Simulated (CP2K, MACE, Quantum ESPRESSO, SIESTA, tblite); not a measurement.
# H-BN/fluorographene heterobilayer (74 atoms): one interaction energy, many methods

Aim: the interaction energy between the parts of h-BN/fluorographene heterobilayer (74 atoms) at a plane-wave level, and what other programs and methods make of it.

The results are calculated values.

### 1. The structure

The cell holds 74 atoms (13 B, 13 N, 24 C and 24 F), with edges of 9.02, 9.02 and 22.15 Å. Recipe: 13 cells of h-BN (a = 2.504 Å, strained -0.12 %) and 12 cells of fluorographene (a = 2.6 Å, +0.12 %) on one hexagonal cell, twist 16.10 deg; facing planes 2.91 Å apart; 16 Å of vacuum; displaced by a Gaussian of 0.01 Å. Regions: layer 1, 26 atoms; layer 2, 48 atoms.

### 2. The reference input

Quantum ESPRESSO 7.5: Kohn-Sham DFT, PBE+D3(BJ), PseudoDojo 0.4.1 standard norm-conserving pseudopotentials, plane waves. Its input, pw.in, for the unchanged cell:

```
&control
  calculation = 'scf'
  pseudo_dir = './pseudo'
  outdir = './tmp'
  disk_io = 'none'
  tprnfor = .true.
/
&system
  ibrav = 0
  nat = 74
  ntyp = 4
  ecutwfc = 90
  ecutrho = 360
  nosym = .true.
  occupations = 'smearing'
  smearing = 'fd'
  degauss = 0.003675
  vdw_corr = 'dft-d3'
  dftd3_version = 4
  dftd3_threebody = .false.
/
&electrons
  conv_thr = 3.7e-07
  electron_maxstep = 100
  mixing_beta = 0.2
  mixing_mode = 'local-TF'
  diagonalization = 'david'
/
ATOMIC_SPECIES
B 10.810 B.upf
N 14.007 N.upf
C 12.011 C.upf
F 18.998 F.upf
CELL_PARAMETERS angstrom
9.01750 0.00000 0.00000
-4.50875 7.80938 0.00000
0.00000 0.00000 22.15000
ATOMIC_POSITIONS crystal
B 0.25813 0.89916 0.36088
N 0.20190 0.71869 0.36073
B 0.33484 0.66657 0.36129
N 0.28232 0.48672 0.36123
[... 68 atom lines left out ...]
F 0.34726 0.17920 0.49289
F 0.34773 0.01284 0.63860
K_POINTS gamma
```

```console
$ OMP_NUM_THREADS=1 mpirun -np 4 pw.x -in pw.in > output.txt
```

The job ended after 9.2 min (4 MPI ranks of Arm Neoverse V1, shared host; peak memory 2.9 GiB; 37 min of CPU time).

It converged with an r.m.s. force component of 0.40 eV/Å.

### 3. Levels of theory

Every level solves the same cells as single points, and levels with atom-centred bases add cells with ghost atoms. CPU time is summed over a level's finished runs, on a host shared with the other runs, so it is rough; the force column is the median over cells of the r.m.s. difference of force components from the reference.

| level | basis or training data | k-points | runs finished | CPU time | peak memory (GiB) | force difference (meV/Å) |
| --- | --- | --- | --- | --- | --- | --- |
| QE, PBE+D3(BJ) | plane waves, 90/360 Ry | Γ | 3 of 3 | 64 min | 2.9 | reference |
| CP2K double zeta, PBE+D3(BJ) | DZVP-MOLOPT-SR, GTH-PBE potentials, 600 Ry | Γ | 5 of 5 | - | - | 162 |
| CP2K double zeta, RPBE+D3(BJ) | DZVP-MOLOPT-SR, GTH-PBE potentials, 600 Ry | Γ | 5 of 5 | - | - | 214 |
| tblite GFN1-xTB | tight binding with its own dispersion term | Γ | 3 of 3 | - | - | 391 |
| MACE MP-0b2 small | trained on PBE(+U) plane-wave data | - | 3 of 3 | - | - | 378 |
| MACE MPA-0 medium | trained on PBE(+U) plane-wave data | - | 3 of 3 | - | - | 281 |

The reference's own r.m.s. force component runs from 362 to 460 meV/Å over these cells.

### 4. Interaction energy

Whole cell less its two parts, each frozen at its place in the whole and solved in the same cell at the same level, so that each level's energy zero cancels. The face is 70.42 Å²; the nearest atoms of the two parts stand 2.91 Å apart. Counterpoise: each part solved again with the other's basis functions left in place, without its atoms.

| level | interaction (eV) | per area (meV/Å²) | with counterpoise (meV/Å²) | pairwise dispersion term (meV/Å²) | the rest (meV/Å²) | net force on the upper part, outwards (eV/Å) |
| --- | --- | --- | --- | --- | --- | --- |
| QE, PBE+D3(BJ) | -0.647 | -9.2 | - | -14.4 | 5.2 | 0.94 |
| CP2K double zeta, PBE+D3(BJ) | -0.690 | -9.8 | -8.7 | -14.4 | 4.6 | 0.47 |
| CP2K double zeta, RPBE+D3(BJ) | -0.600 | -8.5 | -7.5 | -19.6 | 11.1 | 0.12 |
| tblite GFN1-xTB | -0.440 | -6.2 | - | - | - | 0.05 |
| MACE MP-0b2 small | -3.855 | -54.7 | - | - | - | -6.18 |
| MACE MPA-0 medium | -2.459 | -34.9 | - | - | - | 3.61 |

The rest is the uncorrected interaction less the dispersion term. Worked for the reference: -24766.6551 eV for the whole, less -4744.5341 and -20021.4741 eV for the parts, leaves -0.6469 eV; over 70.42 Å² that is -9.2 meV/Å², or -0.15 J/m².

### 5. Gaps

Highest filled to lowest empty Kohn-Sham level on the runs' k-points, in eV; a dash marks partly filled levels or a spacing under 0.15 eV.

| level | whole | lower part | upper part |
| --- | --- | --- | --- |
| QE, PBE+D3(BJ) | 1.74 | 5.30 | 3.11 |
| CP2K double zeta, PBE+D3(BJ) | 1.79 | 5.57 | 3.25 |
| CP2K double zeta, RPBE+D3(BJ) | 1.88 | 5.61 | 3.35 |

### 6. Outcome

With plane waves (PBE+D3(BJ)) the parts bind by 9.2 meV/Å² at this geometry: the dispersion term gives -14.4 and the rest 5.2 meV/Å². The reference's net force on the upper part is 0.94 eV/Å away from the lower one, so its minimum lies at another spacing. CP2K double zeta, PBE+D3(BJ) gives -9.8 meV/Å²; counterpoise takes 1.1 off the binding and leaves -8.7, both within 1 meV/Å² of the reference.

CP2K double zeta, PBE+D3(BJ) shares the reference's dispersion term within 1 meV/Å², so agreement with it tests only the rest. The net force on the upper part has the other sign in MACE MP-0b2 small. Other functionals: CP2K double zeta, RPBE+D3(BJ) -8.5 (-7.5 with counterpoise) meV/Å², to be set against -9.8 (-8.7 with counterpoise) for PBE+D3(BJ) in the same program and basis. The learned potentials give -54.7 (MACE MP-0b2 small) and -34.9 (MACE MPA-0 medium) meV/Å². They carry no dispersion term, so the fair yardstick is the reference without it, 5.2 meV/Å². MACE MP-0b2 small and MACE MPA-0 medium lie over 10 meV/Å² from it. tblite GFN1-xTB gives -6.2 meV/Å², 0.68 times the reference. The gap of the whole cell runs from 1.74 to 1.88 eV over the DFT levels.

Caveats: The parts are frozen, so their deformation isn't counted. Without counterpoise, atom-centred bases tend to overbind, since each part borrows the other's functions; counterpoise can overcorrect a small basis. The parts also feel their periodic images across the vacuum, and no dipole correction is made. No level relaxed the geometry, so these aren't equilibrium binding energies. The reference samples only Γ, in a cell whose shortest periodic width is 8 Å. The reference isn't exact: its cutoffs and mesh weren't converged further here. The learned potentials mimic data converged in k, so the sampling error of the reference's coarse mesh counts against them here, while programs on the same mesh share it. Where levels are smeared, the DFT runs use Fermi–Dirac occupations at 580 K (0.05 eV), and energies are free energies.

[Logs are printed without paths, hosts, clocks, repeated set-up lines and the standing remarks that a program may print on its own settings, such as how far it seeks lower states.]

[Hosts, paths, dates, database ids (printed as entryN), source tags and the programs' standing remarks are cut or masked in the printed files.]
